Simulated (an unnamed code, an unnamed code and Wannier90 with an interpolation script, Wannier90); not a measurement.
## G0W0 band structure of GaN (honeycomb monolayer)

Aim: the G0W0 bands of GaN (honeycomb monolayer) along the symmetry lines, with the gap off the mesh.

Method: PBE, Wannier functions and G0W0, plane waves, PAW, in the unnamed code.

### 1. The starting structure

The cell holds 2 atoms: 1 Ga and 1 N. Its edges and angles: a = 3.212 Å, b = 3.212 Å, c = 23.200 Å, α = 90.0°, β = 90.0°, γ = 120.0°. Vacuum lies along c.

Coordinates:

```cif
data_structure
_symmetry_space_group_name_H-M 'P 1'
_symmetry_Int_Tables_number 1
_cell_length_a 3.2122
_cell_length_b 3.2122
_cell_length_c 23.2000
_cell_angle_alpha 90.000
_cell_angle_beta 90.000
_cell_angle_gamma 120.000
_cell_volume 207.31
loop_
_atom_site_label
_atom_site_type_symbol
_atom_site_fract_x
_atom_site_fract_y
_atom_site_fract_z
_atom_site_occupancy
Ga1 Ga 0.33333 0.66667 0.50000 1
N2 N 0.66667 0.33333 0.50000 1
```

The structure was relaxed with PBE. The structure was generated from a model, not taken from a measurement. The runs that relaxed it are not among those shown. The default PAW set here is soft_2. Its files were made with PBE. The Coulomb interaction is cut off across the vacuum.

### 2. PBE bands

The cheap functional maps the bands first; the places of the edges decide which points the dearer methods must see.

This step: DFT, PBE, plane waves, PAW.

input.yaml

```yaml
crystal:
  lattice:
    - [3.2121514813, 0.0, 0.0]
    - [-1.6060757406, 2.7818047836, 0.0]
    - [0.0, 0.0, 23.2]
  atoms:
    - { symbol: Ga, position: [0.3333333333, 0.6666666667, 0.4999999355] }
    - { symbol: "N", position: [0.6666666667, 0.3333333333, 0.5000000645] }
  periodic: [true, true, false]
kpoints:
  mp_grid: { grid: [12, 12, 1] }
  band_path:
    path:
      - [0, 0, 0]
      - [0.5, 0, 0]
      - [0.3333333333333, 0.3333333333333, 0]
      - [0, 0, 0]
    npoints: 10
hamiltonian:
  xc: pbe
scf:
  occupations: { method: fermi_dirac, width: 0.02 }
  n_extra_bands: 101
output:
  eigenvalues: true
  fatbands: true
  write_density: true
  write_potential: true
  elf: true
  volumetric_format: npy
```

Command:

```bash
dft run input.yaml --threads 12 --pin off --max-ram 22118MiB --backend cpu --events-out ev --progress --plain --runs-dir out
```

Numbers of over 12 decimals in the logs are rounded to 6 here.

What it wrote:

```text
Warning: the atoms were moved onto the symmetric positions of the space group found under crystal.symmetry.tolerance 1.0e-5 (fractional; no operation is sought that the atoms, as they stand in a round, miss by more than twice it, and no atom is moved by as much as it), and the run uses the moved positions. Before a round's move an operation carried an atom to 2.99e-6 Å from where it should land, the largest such dist [...]
scf.n_extra_bands = 101 over 9 filled bands (N_el = 18.0): the run solves 110 bands
Engine: dft, aarch64-unknown-linux-gnu
Pseudopotentials: kind: paw
Pseudopotential: Ga, paw, valence charge 13, recommended cutoff 420 eV (normal), Ga.paw
Pseudopotential: N, paw, valence charge 5, recommended cutoff 420 eV (normal), N.paw
Functional definition: PBE
  parameter kappa = 0.804
  parameter beta = 0.066725
  exchange = pbe_x(kappa = kappa, mu = beta*pi^2/3)
  correlation = pbe_c(beta = beta)
Crystal: 2 atoms, lattice volume = 207.305 Å³
Basis set: ecut = 420 eV, 4085 PW (Γ)
Bands: 110, of which v1, the nominal top of the filled ones, is band 9 counted from 1 (8 counted from 0)
Symmetry: 12 space group operations
Space group: P-6m2 (ITA 187), of the structure as read, at distance tolerance 5.9e-5 Å
k-points: 19 of 144 (time reversal used)
Non-local potential: Ga, projectors of the file, l = 0: 2, l = 1: 2, l = 2: 3, l = 3: 1
Non-local potential: N, projectors of the file, l = 0: 2, l = 1: 2, l = 2: 1
PAW form: soft (Blöchl's): semilocal exchange-correlation on the pseudo side does not see the compensation charge
PAW one-centre angular grid: Ga, 590 points (default); XC on 64 Gauss nodes
PAW one-centre angular grid: N, 110 points (default); XC on 64 Gauss nodes
Initial density: superposition of atomic densities (neutral atoms: chi_scale 0, normalization atom), corrected by the library's trained network
Initial wavefunctions: pseudopotential atomic-orbital guess
Functional: x = pbe(κ = 0.804, μ = 0.219515), c = pbe(β = 0.066725)
SCF iter   1: F=—  HF=-4167.205685 eV  |F-HF|=—  |Δ(HF+E_count)|=         —  Δρ=1.84e-3  dr2=6.04e-3  ethr=1.77e-3  ⟨swp⟩=5.9  Hψ=7970  notcnv=0  defer=1576
preconditioner: auto → none  [insulator: Δε(μ)=2.090 eV  Ē_g=35.290 eV  σ=0.020 eV  W_gap=1.00  n_scr=12 (ndim 8)  ℏωp=10.9 eV  f_vac=0.816  D(μ)=0.00/eV (n_scr^D=0)  ε∞_Penn≈1.1]
SCF iter   2: F=—  HF=-4167.206485 eV  |F-HF|=—  |Δ(HF+E_count)|=   8.00e-4  Δρ=1.12e-3  dr2=2.54e-3  ethr=3.36e-5  ⟨swp⟩=3.6  Hψ=2778  notcnv=0  defer=1785
SCF iter   3: F=—  HF=-4167.206207 eV  |F-HF|=—  |Δ(HF+E_count)|=   2.78e-4  Δρ=4.20e-4  dr2=2.14e-4  ethr=1.41e-5  ⟨swp⟩=2.2  Hψ=525  notcnv=0  defer=1785
SCF iter   4: F=—  HF=-4167.206487 eV  |F-HF|=—  |Δ(HF+E_count)|=   2.80e-4  Δρ=4.20e-5  dr2=2.87e-6  ethr=1.19e-6  ⟨swp⟩=2.4  Hψ=583  notcnv=0  defer=1785
SCF iter   5: F=—  HF=-4167.206482 eV  |F-HF|=—  |Δ(HF+E_count)|=   4.65e-6  Δρ=1.49e-5  dr2=2.97e-7  ethr=1.60e-8  ⟨swp⟩=3.1  Hψ=1782  notcnv=0  defer=1785
iter 6 met the thresholds in force, and the SCF goes on: an eigenvalue changes by 15.97 meV, over its tolerance of 10.00 meV (output.eigenvalues, Limitations)
SCF iter   6: F=-4167.206485 eV  HF=-4167.206485 eV  |F-HF|=6.48e-8  |Δ(HF+E_count)|=   2.64e-6  Δρ=6.66e-6  dr2=4.38e-8  ethr=5.56e-10  ⟨swp⟩=15.1  Hψ=21162  notcnv=0
SCF iter   7: F=-4167.206485 eV  HF=-4167.206485 eV  |F-HF|=7.59e-10  |Δ(HF+E_count)|=   3.69e-9  Δρ=1.41e-6  dr2=2.06e-9  ethr=2.43e-10  ⟨swp⟩=6.4  Hψ=10495  notcnv=0
SCF 1 converged in 7 iterations: F = -4167.206485 eV  dr2 = 2.06e-9
[...]
NSCF: frozen V_eff on 31 k-points
WARN: The output density's exchange-correlation potential varies sharply where the density is thin. Do not read a vacuum level from v_tot or v_xc, or from such a field of the output density. On a cell that repeats whose density bears no net charge and no dipole along the vacuum's axis use v_es (v_loc + v_h of the components); under efield.dipole_correction with no amplitude use v_es + v_field, which holds any externa [...]
SCF converged after 7 iterations
an eigenvalue changed by more than its tolerance at an iteration that met the thresholds in force, so the SCF went on 1 time: the last check found none over its tolerance
Free energy (F): -4167.206485 eV
Harris-Foulkes:  -4167.206485 eV  (|F-HF|=7.59e-10)
Internal energy: -4167.206485 eV  (E = F + TS)
E sigma→0 (E₀):  -4167.206485 eV
Fermi energy:    -4.211098 eV
--- Per-component energies (eV) ---
  E_band       = -269.383326
  E_kinetic    = 244.505176
  E_local      = -19321.109783  (includes V_loc(G=0)·N_el)
  E_nonlocal   = 472.860469
  E_hartree    = 9450.390558
  E_xc         = -127.693984
  E_vxc        = -132.423744  (∫ρ·V_xc dr)
  E_paw        = -2118.376794  (= ΣΔE_a)
  E_vpaw       = -433.996340  (= ΣTr[D̂ρ^β])
  E_aug_tail   = -0.000032  (compensation charges beyond the density's cutoff)
  E_ewald      = 7232.217906
  E_smearing   = -0.000000  (= −TS)
  E_closure    = -0.000000  (closes the sum)
  Σ components = -4167.206485   (vs F -4167.206485, Δ=0.00e0)
--- Band table (eV; the first three rows and the last of 19) ---
  k-point 0: bands = [... 5 lower, -17.7600, -7.8633, -5.5951, -5.5951, -3.1413, -0.5257 (-0.5294°), -0.1435 (-0.1699°), 0.6228, ... 97 higher]
  k-point 1: bands = [... 5 lower, -17.7225, -7.7539, -6.2207, -5.7365, -2.6812, -0.4309 (-0.4339°), 0.0305 (-0.0021°), 0.7322, ... 97 higher]
  k-point 2: bands = [... 5 lower, -17.6045, -7.4584, -7.4369, -6.1014, -1.8911, -0.1842 (-0.1855°), 0.5053 (0.4570°), 1.0470, ... 97 higher]
  k-point 18: bands = [... 5 lower, -16.2288, -10.8445, -9.5390, -5.2953, -0.2262, 2.0836, 3.5787, 4.0431, ... 97 higher]
  ° read free of the cell's end (the report's vacuum.weakly_bound_levels)
```

It took 14 s on 12 threads of Arm Neoverse V2, shared host; peak memory 1.8 GiB.

The column dr2 measures how far the density is from self-consistency, as an energy; F and HF (Harris–Foulkes) agree once it is small.

This step gave:

* filled bands: 9
* gap: 2.154 eV
* valence top at: K
* conduction bottom at: Γ
* least direct gap: 2.454 eV

The gap is indirect, with the least direct gap 0.30 eV higher.

Electrostatic potential energy in the ca plane at fractional y = 0.333, with atoms of N within 0.2 Å of it. With pseudopotentials it is smooth inside the atoms' cores, unlike the true potential.

Ten even steps from '0' (-16 eV) to '9' (0 eV), each cell a mean:
```
99999999999999999999842479999999999999999999
99999999999999999999600059999999999999999999
99999999999999999999400039999999999999999999
99999999999999999999600069999999999999999999
99999999999999999999753479999999999999999999
99999999999999999998642368999999999999999999
99999999999999999987520257899999999999999999
99999999999999999998743468999999999999999999
```
Columns run along c (16.0 Å, from fractional 0.16 to 0.84 of the cell; values clipped at the 3rd and 97th percentile), rows up along a (3.2 Å). Atoms in or near the plane, at fractional coordinates: N at (0.50, 0.67).

ELF in the ca plane at fractional y = 0.333, with atoms of N within 0.2 Å of it. It is the smooth field of the valence electrons, not physical close to the nuclei.

Ten even steps from '0' (0.00) to '9' (0.82), each cell a mean:
```
00000000000000000135788875310000000000000000
00000000000000001257996897531000000000000000
00000000000000001358972698531000000000000000
00000000000000001247997997521000000000000000
00000000000000000135678775310000000000000000
00000000000000000012333332100000000000000000
00000000000000000011222221100000000000000000
00000000000000000012333332100000000000000000
```
Columns run along c (16.0 Å, from fractional 0.16 to 0.84 of the cell), rows up along a (3.2 Å). Atoms in or near the plane, at fractional coordinates: N at (0.50, 0.67).

### 3. Overlaps and projections on 24×24×1

This step: overlaps and projections of PBE states for Wannier90, plane waves, PAW.

input.yaml, the sections that differ from step 2:

```yaml
kpoints:
  mp_grid: { grid: [12, 12, 1] }
scf:
  occupations: { method: fixed }
  n_extra_bands: 101
output:
  wannier:
    kmesh: [24, 24, 1]
    projections:
      - { species: Ga, l: s, shell: 4 }
      - { species: Ga, l: p, shell: 4 }
      - { species: "N", l: p, shell: 2 }
    minimise: false
    seedname: w
    disentanglement: { window: [-11.52, 10.59], frozen_window: [-11.52, -0.24] }
# crystal, hamiltonian: as in step 2
```

What it wrote:

```text
[...]
Crystal: 2 atoms, lattice volume = 207.305 Å³
Basis set: ecut = 420 eV, 4085 PW (Γ)
Bands: 110, of which v1, the nominal top of the filled ones, is band 9 counted from 1 (8 counted from 0)
Symmetry: 12 space group operations
[...]
k-points: 19 of 144 (time reversal used)
[...]
k-point 1: bands = [... 5 lower, -17.7225, -7.7539, -6.2207, -5.7365, -2.6812, -0.4309 (-0.4339°), 0.0304 (-0.0021°), 0.7322, ... 97 higher]
  k-point 2: bands = [... 5 lower, -17.6045, -7.4584, -7.4369, -6.1014, -1.8911, -0.1842 (-0.1855°), 0.5053 (0.4570°), 1.0470, ... 97 higher]
  k-point 18: bands = [... 5 lower, -16.2288, -10.8445, -9.5390, -5.2953, -0.2262, 2.0836, 3.5787, 4.0432, ... 97 higher]
  ° read free of the cell's end (the report's vacuum.weakly_bound_levels)
[key lines of the parts left out:]
SCF converged after 7 iterations
Free energy (F): -4167.206485 eV
Fermi energy:    -5.295311 eV
```

The job ended after 28 s (12 threads; peak memory 4.7 GiB; 5 min of CPU time).

(Continued in part 2 of 3.)

[Paths, hosts, dates, memory and timing lines, banners, echoed tables and standing remarks are left out of the program output.]

[Logs are printed without paths, hosts, clocks, repeated set-up lines and the standing remarks that a program may print on its own settings, such as how far it seeks lower states.]

[Runs of the session that timed out or met a known fault of the program may be left out.]

[Hosts, paths, dates, database ids (printed as entryN), source tags and the programs' standing remarks are cut or masked in the printed files.]
